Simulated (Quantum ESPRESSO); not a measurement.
# ZnS (4H polytype, cell built by hand): band edges, effective masses and transport, part 4 of 6

Wanted: the gap, valleys, effective masses and constant-relaxation-time transport of ZnS (4H polytype, cell built by hand).

Quantum ESPRESSO 7.5; DFT PBEsol, scalar-relativistic, plane waves, GBRV ultrasoft pseudopotentials.

So far, gap on the ground-state mesh (eV): step 2 (a first look on a coarse mesh) 2.00; step 3 (relaxation) 2.13. The relaxed cell has a = 3.781, c = 12.380 Å (conventional setting).

**5. Bands over the whole zone**

Transport needs the bands over the whole zone. They are solved at fixed density on 18×18×4 points, with empty bands.

The input, nscf.in:

```
&control
  verbosity = 'high'
   calculation = 'nscf'
   prefix = 'x'
   outdir = './tmp'
   pseudo_dir = './pseudo'
/
&system
  nbnd = 66
   ibrav = 0
   nat = 8
   ntyp = 2
   ecutwfc = 45.0
   ecutrho = 270.0
   occupations = 'fixed'
/
&electrons
  diago_full_acc = .true.
  diago_thr_init = 1.0d-9
   conv_thr = 1.0d-12
   mixing_beta = 0.7
   electron_maxstep = 100
/
ATOMIC_SPECIES
 Zn     65.3800  Zn.upf
 S      32.0600  S.upf
CELL_PARAMETERS angstrom
     3.780562249    0.000000000    0.000000000
    -1.890281124    3.274062948    0.000000000
     0.000000000    0.000000000   12.379784725
ATOMIC_POSITIONS crystal
 Zn     0.666666667   0.333333333   0.000074356
 Zn     0.000000000   0.000000000   0.250146544
 Zn     0.333333333   0.666666667   0.500074356
 Zn     0.000000000   0.000000000   0.750146544
 S      0.666666667   0.333333333   0.187568864
 S      0.000000000   0.000000000   0.437210236
 S      0.333333333   0.666666667   0.687568864
 S      0.000000000   0.000000000   0.937210236
K_POINTS automatic
 18 18 4 0 0 0
```

Launch:

```sh
> OMP_NUM_THREADS=1 mpirun -n 4 pw.x -nk 4 -in nscf.in > nscf.out
```

Log:

```text
[banner, memory and clock lines left out]
Program PWSCF v.7.5

     Atomic positions and unit cell read from directory:
     ./tmp/x.save/

     Message from routine setup:
     using ibrav=0 with symmetry is DISCOURAGED, use correct ibrav instead

     G-vector sticks info

     bravais-lattice index     =            0
     lattice parameter (alat)  =       7.1442  a.u.
     unit-cell volume          =    1034.0776 (a.u.)^3
     number of atoms/cell      =            8
     number of atomic types    =            2
     number of electrons       =       104.00
     number of Kohn-Sham states=           66
     kinetic-energy cutoff     =      45.0000  Ry
     charge density cutoff     =     270.0000  Ry
     Exchange-correlation= SLA  PW   PSX  PSC
                           (   1   4  10   8   0   0   0)

     celldm(1)=   7.144227  celldm(2)=   0.000000  celldm(3)=   0.000000
     celldm(4)=   0.000000  celldm(5)=   0.000000  celldm(6)=   0.000000

     crystal axes: (cart. coord. in units of alat)
               a(1) = (   1.000000   0.000000   0.000000 )
               a(2) = (  -0.500000   0.866025   0.000000 )
               a(3) = (   0.000000   0.000000   3.274588 )

     reciprocal axes: (cart. coord. in units 2 pi/alat)
               b(1) = (  1.000000  0.577350 -0.000000 )
               b(2) = (  0.000000  1.154701  0.000000 )
               b(3) = (  0.000000 -0.000000  0.305382 )

     PseudoPot. # 1 for Zn read from file:
     ./pseudo/Zn.upf
     Pseudo is Ultrasoft, Zval = 20.0
     Using radial grid of  943 points,  6 beta functions with:
                l(1) =   0
                l(2) =   0
                l(3) =   1
                l(4) =   1
                l(5) =   2
                l(6) =   2
     Q(r) pseudized with  8 coefficients,  rinner =    1.100   1.100   1.100
                                                       1.100   1.100

     PseudoPot. # 2 for S  read from file:
     ./pseudo/S.upf
     Pseudo is Ultrasoft + core correction, Zval =  6.0
     Using radial grid of  907 points,  6 beta functions with:
                l(1) =   0
                l(2) =   0
                l(3) =   1
                l(4) =   1
                l(5) =   2
                l(6) =   2
     Q(r) pseudized with  8 coefficients,  rinner =    1.300   1.300   1.300
                                                       1.300   1.300

     atomic species   valence    mass     pseudopotential
     Zn               20.00    65.38000     Zn( 1.00)
     S                 6.00    32.06000     S ( 1.00)

     12 Sym. Ops. (no inversion) found ( 6 have fractional translation)

   Cartesian axes

     site n.     atom                  positions (alat units)
         1        Zn     tau(   1) = (   0.5000000   0.2886751   0.0002435  )
         2        Zn     tau(   2) = (   0.0000000   0.0000000   0.8191269  )
         3        Zn     tau(   3) = (  -0.0000000   0.5773503   1.6375376  )
         4        Zn     tau(   4) = (   0.0000000   0.0000000   2.4564211  )
         5        S      tau(   5) = (   0.5000000   0.2886751   0.6142108  )
         6        S      tau(   6) = (   0.0000000   0.0000000   1.4316835  )
         7        S      tau(   7) = (  -0.0000000   0.5773503   2.2515049  )
         8        S      tau(   8) = (   0.0000000   0.0000000   3.0689776  )

   Crystallographic axes

     site n.     atom                  positions (cryst. coord.)
         1        Zn     tau(   1) = (  0.6666667  0.3333333  0.0000744  )
         2        Zn     tau(   2) = (  0.0000000  0.0000000  0.2501465  )
         3        Zn     tau(   3) = (  0.3333333  0.6666667  0.5000744  )
         4        Zn     tau(   4) = (  0.0000000  0.0000000  0.7501465  )
         5        S      tau(   5) = (  0.6666667  0.3333333  0.1875689  )
         6        S      tau(   6) = (  0.0000000  0.0000000  0.4372102  )
         7        S      tau(   7) = (  0.3333333  0.6666667  0.6875689  )
         8        S      tau(   8) = (  0.0000000  0.0000000  0.9372102  )

     number of k points=   111
                       cart. coord. in units 2pi/alat
        k(    1) = (   0.0000000   0.0000000   0.0000000), wk =   0.0015432
        k(    2) = (   0.0000000   0.0000000   0.0763455), wk =   0.0030864
        k(    3) = (   0.0000000   0.0000000  -0.1526910), wk =   0.0015432
        k(    4) = (   0.0000000   0.0641500   0.0000000), wk =   0.0092593
        k(    5) = (   0.0000000   0.0641500   0.0763455), wk =   0.0185185
        k(    6) = (   0.0000000   0.0641500  -0.1526910), wk =   0.0092593
        [...]

                       cryst. coord.
        k(    1) = (   0.0000000   0.0000000   0.0000000), wk =   0.0015432
        k(    2) = (   0.0000000   0.0000000   0.2500000), wk =   0.0030864
        k(    3) = (   0.0000000   0.0000000  -0.5000000), wk =   0.0015432
        k(    4) = (   0.0000000   0.0555556   0.0000000), wk =   0.0092593
        k(    5) = (   0.0000000   0.0555556   0.2500000), wk =   0.0185185
        k(    6) = (   0.0000000   0.0555556  -0.5000000), wk =   0.0092593
        [...]

     Dense  grid:    77457 G-vectors     FFT dimensions: (  40,  40, 128)

     Smooth grid:    42147 G-vectors     FFT dimensions: (  32,  32, 100)

     Dynamical RAM for                 wfc:       5.31 MB

     Dynamical RAM for     wfc (w. buffer):       5.31 MB

     Dynamical RAM for           str. fact:       2.36 MB

     Dynamical RAM for           local pot:       0.00 MB

     Dynamical RAM for          nlocal pot:      11.58 MB

     Dynamical RAM for                qrad:       2.64 MB

     Dynamical RAM for          rho,v,vnew:       8.23 MB

     Dynamical RAM for           G-vectors:       4.75 MB

     Dynamical RAM for          h,s,v(r/c):       0.80 MB

     Dynamical RAM for          <psi|beta>:       0.15 MB

     Dynamical RAM for                 psi:      10.62 MB

     Dynamical RAM for                hpsi:      10.62 MB

     Dynamical RAM for                spsi:      10.62 MB

     Dynamical RAM for      wfcinit/wfcrot:      10.72 MB

     Dynamical RAM for           addusdens:      57.03 MB

     The potential is recalculated from file :
     ./tmp/x.save/charge-density

     Starting wfcs are   68 randomized atomic wfcs

     Band Structure Calculation
     Davidson diagonalization with overlap

     Computing kpt #:     1  of    28 on this pool

     Computing kpt #:     2  of    28 on this pool

     Computing kpt #:     3  of    28 on this pool

     Computing kpt #:     4  of    28 on this pool

     Computing kpt #:     5  of    28 on this pool

     Computing kpt #:     6  of    28 on this pool

     Computing kpt #:     7  of    28 on this pool

     Computing kpt #:     8  of    28 on this pool

     Computing kpt #:     9  of    28 on this pool

     Computing kpt #:    10  of    28 on this pool

     Computing kpt #:    11  of    28 on this pool

     Computing kpt #:    12  of    28 on this pool

     Computing kpt #:    13  of    28 on this pool

     Computing kpt #:    14  of    28 on this pool

     Computing kpt #:    15  of    28 on this pool

     Computing kpt #:    16  of    28 on this pool

[...]
Computing kpt #:    21  of    28 on this pool

     Computing kpt #:    22  of    28 on this pool

     Computing kpt #:    23  of    28 on this pool

     Computing kpt #:    24  of    28 on this pool

     Computing kpt #:    25  of    28 on this pool

     Computing kpt #:    26  of    28 on this pool

     Computing kpt #:    27  of    28 on this pool

     Computing kpt #:    28  of    28 on this pool

     ethr =  1.00E-09,  avg # of iterations = 36.8

     End of band structure calculation

          k = 0.0000 0.0000 0.0000 (  5275 PWs)   bands (ev):

  -117.5946-117.5946-117.5866-117.5866 -71.9241 -71.9241 -71.9241 -71.9241
   -71.9227 -71.9227 -71.9162 -71.9160 -71.9156 -71.9156 -71.9156 -71.9156
    -6.3039  -5.8545  -5.8435  -5.2987   0.5801   0.5882   0.5882   0.5911
     0.6117   0.6299   0.6299   0.6542   0.6542   0.6929   0.6929   1.0931
     1.0931   1.1014   1.1014   1.1334   1.1334   1.1512   1.1512   1.3061
     1.5151   4.1065   4.1296   6.1465   6.1465   6.5760   6.5760   6.5886
     6.5886   7.0340   7.0803   7.0803   9.2109  10.2083  10.4308  10.6823
    13.2797  13.2797  13.3981  13.5957  13.5957  13.8267  13.9170  14.0953
    14.0953  14.2498

          k = 0.0000 0.0000 0.0763 (  5318 PWs)   bands (ev):

  -117.5946-117.5946-117.5866-117.5866 -71.9241 -71.9241 -71.9241 -71.9241
   -71.9228 -71.9228 -71.9162 -71.9162 -71.9157 -71.9157 -71.9156 -71.9156
    -6.2718  -6.0322  -5.6522  -5.3452   0.5750   0.5776   0.5922   0.5922
     0.6190   0.6190   0.6645   0.6645   0.6711   0.6892   0.6892   1.0385
     1.0944   1.0944   1.1002   1.1002   1.1360   1.1360   1.1485   1.1485
     1.9188   3.2857   5.0010   6.1781   6.1781   6.4098   6.4098   6.6606
     6.7637   6.7637   7.0393   7.0393   9.5266  10.2397  10.3658  10.5690
    13.3244  13.3298  13.3298  13.3630  13.5591  13.5591  14.0952  14.0952
    14.2107  14.2107

          k = 0.0000 0.0000-0.1527 (  5294 PWs)   bands (ev):

  -117.5946-117.5946-117.5866-117.5866 -71.9241 -71.9241 -71.9241 -71.9241
   -71.9228 -71.9228 -71.9162 -71.9162 -71.9156 -71.9156 -71.9156 -71.9156
    -6.1783  -6.1783  -5.4727  -5.4727   0.5729   0.5729   0.6035   0.6035
[...]
14.1350  14.1350

          k = 0.0000 0.0642 0.0000 (  5281 PWs)   bands (ev):

  -117.5946-117.5946-117.5866-117.5866 -71.9241 -71.9241 -71.9241 -71.9241
[...]
13.1756  13.3247  13.3414  13.4391  13.5666  13.6904  13.9669  14.1523
    14.1600  14.3536

     [... levels at further points cut ...]
          k = 0.3333 0.5774-0.1527 (  5244 PWs)   bands (ev):

  -117.5945-117.5945-117.5866-117.5866 -71.9241 -71.9241 -71.9241 -71.9241
   -71.9227 -71.9227 -71.9161 -71.9161 -71.9157 -71.9157 -71.9156 -71.9156
    -5.0503  -5.0503  -5.0346  -5.0346   0.6491   0.6491   0.7707   0.7707
     0.7931   0.7931   0.8440   0.8440   1.0022   1.0022   1.0455   1.0455
     1.0807   1.0807   1.1171   1.1171   1.4064   1.4064   1.4315   1.4315
     2.2048   2.2048   2.3666   2.3666   3.5728   3.5728   4.1698   4.1698
     5.1557   5.1557   5.3651   5.3651  11.2750  11.2750  12.2793  12.2793
    13.1953  13.1953  13.7688  13.7688  14.5155  14.5155  15.0848  15.0848
    16.2189  16.2189

     highest occupied, lowest unoccupied level (ev):     7.0803    9.2109

     XML data file, pseudopotentials, collected wavefunctions
```

It took 2.2 min on 4 MPI ranks of Arm Neoverse V2, shared host; peak memory 0.12 GiB.

This step gave:

* gap on the band mesh: 2.131 eV

(Part 4 of 6 ends here.)

[Launcher and loader lines and one remark on files are left out of these logs.]

[Logs are printed without paths, hosts, clocks, repeated set-up lines and the standing remarks that a program may print on its own settings, such as how far it seeks lower states.]

[Hosts, paths, dates, database ids (printed as entryN), source tags and the programs' standing remarks are cut or masked in the printed files.]
